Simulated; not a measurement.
# Bands, cutoff and cost in G0W0 for BN (honeycomb monolayer), part 2 of 2

How do accuracy and time trade against each other in G0W0 on BN (honeycomb monolayer)?

G0W0 on PBE, plane waves, PAW. Known limits of the many-body steps: not at the basis limit; coarse mesh for a sheet.

So far. Step 5 (610 empty bands, screening to 165 eV): Against the run with 12×12×1 mesh, 332 empty bands, screening to 110 eV, the gap moves by +0.18 eV.

### Step 6. Changing the k mesh: 6×6×1 mesh, 154 empty bands, screening to 66 eV

A second mesh at equal bands and cutoff isolates the sampling error. Bands and cutoff differ from the step before, so it is read against an earlier run that matches them.

input.yaml reads:

```yaml
crystal:
  lattice:
    - [2.511967239, 0.0, 0.0]
    - [-1.2559836195, 2.1754274424, 0.0]
    - [0.0, 0.0, 23.2]
  atoms:
    - { symbol: B, position: [0.3333333333, 0.6666666667, 0.4999995867] }
    - { symbol: "N", position: [0.6666666667, 0.3333333333, 0.5000004133] }
  periodic: [true, true, false]
kpoints:
  mp_grid: { grid: [6, 6, 1] }
hamiltonian:
  xc: pbe
scf:
  occupations: { method: fixed }
gw:
  n_empty_bands: 154
  ecut_chi: 66.0
  qp_bands: [v2, c2]
  qp_kpoints: band_edges
  screening: { model: contour_deformation }
```

Run with:

```bash
dft run input.yaml --threads 3 --pin off --max-ram 92160MiB --backend cuda --events-out ev --progress --plain --runs-dir out --devices 1 --max-vram 13GiB
```

Numbers of over 12 decimals in the logs are rounded to 6 here.

Output:

```text
[...]
GPUs: using 1 of 1 available (devices: 1).
[...]
GPU FFT provider: cuFFT
GPU libraries: cuBLAS 13.8.2, cuFFT 12.4.0, cuSOLVER 12.3.4
Crystal: 2 atoms, lattice volume = 126.779 Å³
Basis set: ecut = 420 eV, 2471 PW (Γ)
Bands: 8, of which v1, the nominal top of the filled ones, is band 4 counted from 1 (3 counted from 0)
Symmetry: 12 space group operations
[...]
1     6      0.6051    -0.7909    -0.9785    -2.1569  0.9337     0.9935     0.9925  root
[...]
6     3    -12.9751   -23.8989     5.0640   -17.2979  0.7320   -14.5826   -14.5121  root
     6     4     -5.8206   -20.6087     2.4512   -17.1724  0.7942    -6.8187    -6.8056  root
     6     5     -1.1548    -6.0508    -3.8158   -11.4591  0.8159     0.4750     0.4378  root
     6     6      6.5313    -2.4714    -3.2397    -6.7880  0.8760     7.5185     7.6082  root
[key lines of the parts left out:]
SCF converged after 7 iterations
Free energy (F): -542.427187 eV
Fermi energy:    -5.820562 eV
```

Elapsed: 14 s, on 1 × NVIDIA H100 80GB HBM3 (shared by 6 runs) with 3 threads of AMD EPYC 7R13 (Zen 3), shared host; peak memory 1.1 GiB; 12 s of CPU time.

Numbers from this step:

* bands summed: 158
* plane waves in the screening matrix: 169
* G0W0 gap on the mesh: 6.310 eV
* k of the valence top: 0.3333, 0.3333, 0
* k of the conduction bottom: 0, 0, 0
* starting gap on the mesh: 4.666 eV
* least direct G0W0 gap on the computed points: 7.243 eV

Against the run with 12×12×1 mesh, 154 empty bands, screening to 66 eV, the gap moves by −0.001 eV.

### Step 7. Changing the k mesh: 3×3×1 mesh, 154 empty bands, screening to 66 eV

input.yaml, as its differences from that of step 6:

```diff
@@ -10,3 +10,3 @@
 kpoints:
-  mp_grid: { grid: [6, 6, 1] }
+  mp_grid: { grid: [3, 3, 1] }
 hamiltonian:
```

Output:

```text
[...]
GPUs: using 1 of 1 available (devices: 1).
[...]
GPU FFT provider: cuFFT
GPU libraries: cuBLAS 13.8.2, cuFFT 12.4.0, cuSOLVER 12.3.4
Crystal: 2 atoms, lattice volume = 126.779 Å³
Basis set: ecut = 420 eV, 2471 PW (Γ)
Bands: 8, of which v1, the nominal top of the filled ones, is band 4 counted from 1 (3 counted from 0)
Symmetry: 12 space group operations
[...]
1     5      1.2125    -7.0279    -3.9566   -12.5954  0.7905     2.8858     2.8235  root
     1     6      2.2140    -2.1149    -2.2916    -5.0683  0.8686     2.8823     2.8758  root
     2     3    -12.9473   -23.8152     5.1499   -17.2847  0.7247   -14.3839   -14.3279  root
     2     4     -5.7754   -20.8661     2.8446   -17.1566  0.7733    -6.6548    -6.6402  root
     2     5     -1.1559    -5.7505    -4.2389   -11.4266  0.7946     0.3256     0.2813  root
     2     6      6.5171    -2.4788    -3.4753    -6.7928  0.8229     7.3696     7.3558  root
[key lines of the parts left out:]
SCF converged after 6 iterations
Free energy (F): -542.326662 eV
Fermi energy:    -5.775381 eV
```

Wall time 6.4 s (1 × NVIDIA H100 80GB HBM3 (shared by 6 runs) with 3 threads); peak memory 1 GiB; 5.6 s of CPU time.

Numbers from this step:

```yaml
bands_summed: 158
plane_waves_in_the_screening_matrix: 169
g0w0_gap_on_the_mesh: 5.966 eV
k_of_the_valence_top: 0.3333, 0.3333, 0
k_of_the_conduction_bottom: 0, 0, 0
starting_gap_on_the_mesh: 4.619 eV
least_direct_g0w0_gap_on_the_computed_points: 6.921 eV
```

Against the run with 6×6×1 mesh, 154 empty bands, screening to 66 eV, the gap moves by −0.34 eV, while the start moved by −0.05 eV.

### Step 8. Changing the k mesh: 18×18×1 mesh, 154 empty bands, screening to 66 eV

input.yaml, as its differences from that of step 7:

```diff
@@ -10,3 +10,3 @@
 kpoints:
-  mp_grid: { grid: [3, 3, 1] }
+  mp_grid: { grid: [18, 18, 1] }
 hamiltonian:
```

Output:

```text
[...]
GPUs: using 1 of 1 available (devices: 1).
[...]
GPU FFT provider: cuFFT
GPU libraries: cuBLAS 13.8.2, cuFFT 12.4.0, cuSOLVER 12.3.4
Crystal: 2 atoms, lattice volume = 126.779 Å³
Basis set: ecut = 420 eV, 2471 PW (Γ)
Bands: 8, of which v1, the nominal top of the filled ones, is band 4 counted from 1 (3 counted from 0)
Symmetry: 12 space group operations
[...]
1     6     -0.1354    -0.6014    -0.8862    -1.8136  0.9403     0.1912     0.1906  root
[...]
36     3    -12.9750   -23.9035     5.0559   -17.2978  0.7313   -14.5912   -14.5249  root
    36     4     -5.8202   -20.5604     2.4148   -17.1727  0.7961    -6.8052    -6.7931  root
    36     5     -1.1547    -6.0981    -3.7740   -11.4591  0.8178     0.4674     0.4322  root
    36     6      6.5316    -2.4714    -3.2555    -6.7877  0.8892     7.5906     7.5924  root
[key lines of the parts left out:]
SCF converged after 7 iterations
Free energy (F): -542.427359 eV
Fermi energy:    -5.820187 eV
```

Run time: 66 s. Hardware: 1 × NVIDIA H100 80GB HBM3 (shared by 6 runs) with 3 threads; peak memory 1.5 GiB; 2 min of CPU time.

This step gave:

| Item | Value |
| --- | --- |
| bands summed | 158 |
| plane waves in the screening matrix | 169 |
| G0W0 gap on the mesh | 6.311 eV |
| k of the valence top | 0.3333, 0.3333, 0 |
| k of the conduction bottom | 0, 0, 0 |
| starting gap on the mesh | 4.665 eV |
| least direct G0W0 gap on the computed points | 7.225 eV |

Against the run with 3×3×1 mesh, 154 empty bands, screening to 66 eV, the gap moves by +0.35 eV, while the start moved by +0.05 eV.

### Step 9. Side by side

Times are wall times on 1 × NVIDIA H100 80GB HBM3 (shared by 6 runs) with 3 threads of AMD EPYC 7R13 (Zen 3), shared host, good to a factor of about two.

```csv
mesh,files,frequency,bands summed,cutoff (eV),start (eV),G0W0 (eV),time,host memory (GiB)
12×12×1,default PAW,contour deformation,58,33,4.665,6.100,23 s,1.0
12×12×1,default PAW,contour deformation,158,66,4.665,6.311,34 s,1.2
12×12×1,default PAW,contour deformation,336,110,4.665,6.584,54 s,1.8
12×12×1,default PAW,contour deformation,614,165,4.665,6.762,80 s,3.2
6×6×1,default PAW,contour deformation,158,66,4.666,6.310,14 s,1.1
3×3×1,default PAW,contour deformation,158,66,4.619,5.966,6.4 s,1.0
18×18×1,default PAW,contour deformation,158,66,4.665,6.311,66 s,1.5
```

The parts of the quasiparticle energy at the two band edges (eV; QP = start + Σx + Σc − Vxc):

```csv
run,edge,start,Σx,Σc,Vxc,Z,QP
58 bands,valence top,-5.82,-20.57,2.65,-17.17,0.81,-6.56
58 bands,conduction bottom,-1.12,-1.46,-1.71,-3.84,0.90,-0.46
158 bands,valence top,-5.82,-20.57,2.42,-17.17,0.80,-6.79
158 bands,conduction bottom,-1.12,-1.46,-1.73,-3.84,0.90,-0.48
336 bands,valence top,-5.82,-20.57,2.14,-17.17,0.79,-7.07
336 bands,conduction bottom,-1.12,-1.46,-1.74,-3.84,0.90,-0.49
614 bands,valence top,-5.82,-20.57,1.95,-17.17,0.79,-7.27
614 bands,conduction bottom,-1.12,-1.46,-1.75,-3.84,0.90,-0.50
```

 Where G0W0 reorders the edges (58 bands, 158 bands, 336 bands and 614 bands), the two states listed lie further apart at the start than the starting gap.

### Step 10. What came out

| Property | Result |
| --- | --- |
| 58 bands, 33 eV | 6.100 eV |
| 158 bands, 66 eV | 6.311 eV |
| 336 bands, 110 eV | 6.584 eV |
| 614 bands, 165 eV | 6.762 eV |
| estimated limit in bands and cutoff | 6.98 eV |
| mesh and start | 12×12×1, PBE |

A line in one over the bands through the two highest rungs gives 6.98 eV, +0.22 eV from the top rung; the pair below gives 6.83 eV, so the estimate is still climbing. The rungs stand 0.88 eV (58 bands), 0.67 eV (158 bands), 0.39 eV (336 bands) and 0.22 eV (614 bands) from it. From 58 to 614 bands the gap moves by +0.66 eV while the time grows 3.5-fold. Σc changes by −0.70 eV at the valence top and −0.04 eV at the conduction bottom, so the valence edge carries most of the change. On the 6×6×1 mesh in place of 12×12×1 the gap differs by −0.001 eV, of which +0.0003 eV is already in the start. On the 3×3×1 mesh in place of 12×12×1 the gap differs by −0.35 eV, of which −0.05 eV is already in the start. On the 18×18×1 mesh in place of 12×12×1 the gap differs by −0.0001 eV, of which +0.00 eV is already in the start. The mesh in the plane is coarse for a sheet; gap and any exciton binding can still move on denser ones.

[Paths, hosts, dates, memory and timing lines, banners, echoed tables and standing remarks are left out of the program output.]

[Logs are printed without paths, hosts, clocks, repeated set-up lines and the standing remarks that a program may print on its own settings, such as how far it seeks lower states.]

[Runs of the session that timed out or met a known fault of the program may be left out.]

[Cells called generated may have been cut or substituted from an entry of the Crystallography Open Database or the Materials Project.]

[Hosts, paths, dates, database ids (printed as entryN), source tags and the programs' standing remarks are cut or masked in the printed files.]
